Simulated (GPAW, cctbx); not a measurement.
# How far are the atoms of TlCu4S2O2 from free atoms?

Question: by how much does bonding change the X-ray structure factors of TlCu4S2O2, how firmly does DFT give the change, and what does a routine refinement make of it?

The start was made by putting kin elements into a known structure type; the compound need not exist, or be stable, in this form. All numbers below are calculated.

## 1. Relax the structure

The density hangs on the geometry, so cell and atoms are relaxed first, with the symmetry held. The cutoff is set higher than for the density because stress converges slowly with plane waves.

Settings: GPAW 26.7.0, PBE, 900 eV, 5×5×2 k-points (along the axes of the calculation cell), Fermi–Dirac width 0.05 eV, BFGS to 0.03 eV/Å.

```text
cell
1.0
     3.620000000    0.000000000    0.000000000
    -1.810000000    3.135011962    0.000000000
     0.000000000    0.000000000   11.653000000
Tl Cu S O
1 4 2 2
Direct
0.000000000 0.000000000 0.500000000
0.666666667 0.333333333 0.309200000
0.333333333 0.666666667 0.690800000
0.333333333 0.666666667 0.149600000
0.666666667 0.333333333 0.850400000
0.000000000 0.000000000 0.083400000
0.000000000 0.000000000 0.916600000
0.333333333 0.666666667 0.341000000
0.666666667 0.333333333 0.659000000
```

```console
$ OMP_NUM_THREADS=1 mpirun -n 4 gpaw python run.py > gpaw.log
```

```text
BFGS:    0      -37.461694        2.684886
BFGS:    1      -37.687483        1.222498
BFGS:    2      -37.868193        0.877836
BFGS:    3      -37.955931        0.752063
...
BFGS:   19      -38.216784        0.037231
BFGS:   20      -38.216947        0.035389
BFGS:   21      -38.217327        0.029404
cell  3.5851 3.5851 12.4641  90.00 90.00 120.00
volume 138.738 A^3, largest force 0.027 eV/A, largest stress 0.13 GPa
```

After 21 steps the volume has changed by +4.9 % and the energy by -0.756 eV; the largest stress left is 0.13 GPa. It took 9.7 min on 4 cores of Intel(R) Xeon(R) Platinum 8488C (Sapphire Rapids) (shared host), peak memory 1.6 GiB.

Relaxed structure: P-3m1 (no. 164), a = 3.5851 Å, b = 3.5851 Å, c = 12.4641 Å, α = 90.00°, β = 90.00°, γ = 120.00°.

| atom | mult. | x | y | z |
| --- | --- | --- | --- | --- |
| Tl1 | 1 | 0 | 0 | 1/2 |
| Cu1 | 2 | 2/3 | 1/3 | 0.3223 |
| Cu2 | 2 | 1/3 | 2/3 | 0.1582 |
| S1 | 2 | 0 | 0 | 0.0839 |
| O1 | 2 | 1/3 | 2/3 | 0.3197 |

## 2. The all-electron density

X-rays see the whole electron density, so the PAW density is rebuilt with its core regions. Subtracting spherical free atoms from the same code cancels the cores and leaves the deformation density Δρ, the part due to bonding.

Settings: PBE, 550 eV, 6×6×2 k-points (along the axes of the calculation cell), Fermi–Dirac width 0.05 eV; primitive cell of 9 atoms.

```console
$ OMP_NUM_THREADS=1 mpirun -n 4 gpaw python run.py > gpaw.log
```

```text
|iter:   1|       0s |  -45.321146 | +0.42 |       |
|iter:   2|       1s |  -41.523835 | -0.80 | -1.02 |
|iter:   3|       3s |  -39.974864 | -0.84 | -1.13 |
...
|iter:  12|      16s |  -37.589011c| -6.36 | -3.96 |
|iter:  13|      17s |  -37.589023c| -7.29 | -4.58c|
|iter:  14|      18s |  -37.589018c| -7.87c| -4.93c|
```

```text
grid (40, 40, 140)  electrons 245.000  moved by bonding 1.730 e
deformation density beyond 0.5 A of the nuclei: max 0.170, min -0.186 e/A^3
atom        x       y       z   Voronoi charge  moment
Tl1    0.0000  0.0000  0.5000      0.197       0.00
Cu2    0.6667  0.3333  0.3223      0.235       0.00
Cu3    0.3333  0.6667  0.6777      0.235       0.00
Cu4    0.3333  0.6667  0.1582      0.166       0.00
Cu5    0.6667  0.3333  0.8418      0.166       0.00
S 6    0.0000  0.0000  0.0839     -0.080       0.00
S 7    0.0000  0.0000  0.9161     -0.080       0.00
O 8    0.3333  0.6667  0.3197     -0.421       0.00
O 9    0.6667  0.3333  0.6803     -0.421       0.00
mean inner potential of superposed free atoms 17.047 V
total magnetic moment 0.000 muB
```

Deformation density in a plane through the shortest contact of the Cu atom at the origin, in 0.01 e/Å³ (clipped at ±99); x from -1.6 to 3.6 Å, y from 2.4 down to -2.4 Å:

```text
 -2 -10   .  -4  -8  -5  -2  -2  -1  -1  -1  -1  -1  -1  -2   1
  0   .   .   . -15  -7  -3  -2  -1  -1  -1  -1  -1  -2  -3   1
 -2  -6   6   7  -1  -2  -2  -1  -1  -1  -1  -1  -1  -1  -2  -1
 -1   3  12  14   7   2   0  -1   0   0   1   1   0   0  -1  -2
  0   3   6   5  -2  -2  -2  -1   2   5   5   6   4   1   0  -1
  0   1   1  -7 -15   .  -9  -3   8   9   .   9   9   4   0  -1
 -1   0  -1 -15   .   . -15  -7  11   9   .   .  12   5   1  -1
 -1   0   0  -6  -3   . -11  -3   9  12   .  14  10   4   0  -1
 -1   0   1  -1  -3  -3  -2   0   3   8  11  11   7   2   0  -1
 -1   0   0   0   0   0   0   0   0  -1  -4  -4  -1   0   0   0
 -1  -1  -1   0   0   0   0   0  -1  -5  -9  -5  -3   1   1   1
 -1  -1  -1  -1  -1   0   0  -1  -2 -18   .   . -16   1   1   1
 -1  -1  -1  -1   0   0   0  -1  -1  -3   .   .  -2   1   1   1
```

Atoms in or within 0.15 Å of the plane: Cu (2.0, -2.1), Cu (0.0, 0.0), S (-0.9, 2.1), O (2.0, 0.0) Å. Dots mark points within about 0.45 Å of a nucleus; large values next to them are atomic features.

O gains most (-0.42 e) and Cu loses most (+0.20 e), in averages over each element's sites; O is the most electronegative element, but the order of the others doesn't follow electronegativity. Such charges fall far short of formal ones, since overlapping free atoms already put density on their neighbours. Along the shortest contact from the Cu atom at the map's origin, Cu–O at 2.01 Å, Δρ is +0.05 e/Å³ at the midpoint and highest, +0.16, 1.34 Å from Cu (points within 0.5 Å of a nucleus left out): little sits at the middle, as in a polar contact, whose build-up shifts to the more electronegative atom. At the midpoints of other shortest contacts it is +0.15 (S–S, 2.09 Å), +0.10 (Cu–S, 2.27 Å), +0.01 (Cu–Cu, 2.91 Å) and +0.01 (Tl–Cu, 3.03 Å) e/Å³. Point values carry grid noise of about 0.01 e/Å³. The run needed 14 iterations, 31 s.

## 3. Structure factors

The Fourier components of Δρ, added to those of the free atoms, give the static X-ray structure factors; the Mott–Bethe relation turns them into the Fourier components V of the potential that fast electrons feel.

```text
static structure factors of the conventional cell: F in electrons, V (Mott-Bethe) in volts
   h  k  l      d  |F| table  |F| free   |F| DFT   change   |V| free  |V| DFT  change %
   0  0  1 12.4641    53.723    53.696    53.712    0.015     1.359    1.281     -5.8
   0  0  2  6.2321    26.592    26.624    26.550   -0.074     0.988    1.083      9.6
   0  0  3  4.1547    62.580    62.619    62.154   -0.465     2.152    2.418     12.3
   0  0  4  3.1160    11.456    11.627    11.176   -0.450     0.978    0.833    -14.8
   1  0  0  3.1048    40.278    40.538    40.493   -0.044     2.058    2.072      0.7
   1  0  1  3.0127    57.875    57.780    57.944    0.164     1.433    1.384     -3.4
   1  0 -1  3.0127    43.594    43.602    42.946   -0.657     0.024    0.173    612.0
   1  0  2  2.7790    46.903    47.066    47.753    0.687     2.431    2.256     -7.2
   1  0 -2  2.7790   174.239   173.753   173.173   -0.580     8.326    8.474      1.8
   0  0  5  2.4928   121.303   121.100   121.637    0.537     6.257    6.147     -1.8
   1  0  3  2.4871    86.606    86.467    86.569    0.102     3.513    3.492     -0.6
   1  0 -3  2.4871    61.821    61.837    62.198    0.361     2.491    2.417     -3.0
   1  0  4  2.1994   135.445   134.804   133.987   -0.817     4.807    4.937      2.7
   1  0 -4  2.1994    19.536    19.759    20.359    0.600     0.086    0.010    -88.5
```

The largest X-ray change is -0.82 e on 104, 0.6 % of |F|. For electrons V goes as (Z − F)/g², so a change of F counts against Z − F, which is small at low angle and wherever the atoms' terms cancel: |V| of 004 moves by -14.8 % (0.98 to 0.83 V) against -3.9 % in |F|. The last three rows still change by up to 0.82 e; the table stops while the angles are still low. The tabulated Hartree–Fock atoms differ from the free DFT atoms by up to 0.64 e, so the choice of reference atom matters too.

## 4. How cheap can the run be?

Cutoff and k-mesh: one is changed at a time, to find what the result needs.

| run | ΔF 102 (e) | ΔF 1 0 -1 (e) | ΔF 1 0 -2 (e) | q(O) (e) | moved (e) | time |
| --- | --- | --- | --- | --- | --- | --- |
| 550 eV 6×6×2 | +0.687 | -0.657 | -0.580 | -0.421 | 1.730 | 31 s |
| 250 eV 6×6×2 | +0.396 | -0.394 | -0.486 | -0.334 | 2.271 | 13 s |
| 350 eV 6×6×2 | +0.622 | -0.596 | -0.567 | -0.403 | 1.907 | 16 s |
| 750 eV 6×6×2 | +0.688 | -0.659 | -0.579 | -0.420 | 1.728 | 41 s |
| 550 eV 2×2×1 | +0.742 | -0.709 | -0.573 | -0.428 | 1.743 | 13 s |
| 550 eV 4×4×1 | +0.685 | -0.666 | -0.584 | -0.421 | 1.708 | 16 s |

Within 0.01 e of the base on all three: 550 eV 4×4×1 and 750 eV 6×6×2. The largest error, 0.291 e, comes with 250 eV 6×6×2. The moved charge is off by up to 31 % among these runs. Times are from shared hosts.

## 5. What a spherical-atom refinement makes of it

Routine crystallography fits spherical atoms. To see the bias, intensities are simulated from tabulated atoms plus the DFT change ΔF, so that bonding alone can misfit (9020 reflections of the full sphere, merged to the counts below, to 0.4 Å, 1 % proportional noise plus counting noise, assumed isotropic U as listed, Δρ smeared by the mean U) and refined with cctbx over different ranges.

```
                    range  data      R1  GooF  U Tl1 (true 0.0055)  U Cu1 (true 0.0082)  U Cu2 (true 0.0082)  U S1 (true 0.0099)  largest shift (Å)  Δρ max, min (e/Å³)
                 all data   952  0.0045  0.96               0.0055               0.0082               0.0082              0.0100             0.0010         0.60, -0.87
 low resolution, d > 0.84   133  0.0039  1.21               0.0055               0.0081               0.0082              0.0099             0.0026         0.24, -0.20
     high order, d < 0.75   774  0.0048  0.91               0.0055               0.0082               0.0082              0.0100             0.0001         0.48, -0.71
occupancies free, d > 0.7   211  0.0033  1.01               0.0055               0.0081               0.0081              0.0099             0.0030         0.27, -0.20
```

With all data GooF is 0.96, so at this noise the bonding hardly shows; the top residual peak lies 1.05 Å from S and 1.05 Å from S, between them. No U is off by more than 3 s.u. at low resolution. With Tl1 held at 1 and the scale free, the other occupancies refine to Cu1 0.997(0.001), Cu2 0.996(0.001), S1 0.998(0.003) and O1 1.023(0.006), on sites that are all full: they absorb part of the misfit, and only ratios to the fixed site mean anything.

## 6. Answer

Bonding moves 1.73 e in the primitive cell of TlCu4S2O2 and changes the structure factors of the conventional cell in the table above by at most 0.82 e (104, 0.6 %), and among reflections above 2 % of the strongest by up to 3.9 % (004). The shortest bond, Cu–O, has Δρ = +0.05 e/Å³ at its midpoint, low for a shared bond; with the charge transfer this is a polar contact. Within 0.01 e of the base on all three: 550 eV 4×4×1 and 750 eV 6×6×2. The largest error, 0.291 e, comes with 250 eV 6×6×2. The moved charge is off by up to 31 % among these runs. With all data GooF is 0.96, so at this noise the bonding hardly shows. Limits: static density, frozen cores, no spin–orbit coupling; no Hubbard U on Cu.

[Outputs are excerpts: Python notices, other lines and further rows are left out; steps that failed or that the build refused (PBEsol, TPSS) are not shown.]

[Logs are printed without paths, hosts, clocks, repeated set-up lines and the standing remarks that a program may print on its own settings, such as how far it seeks lower states.]
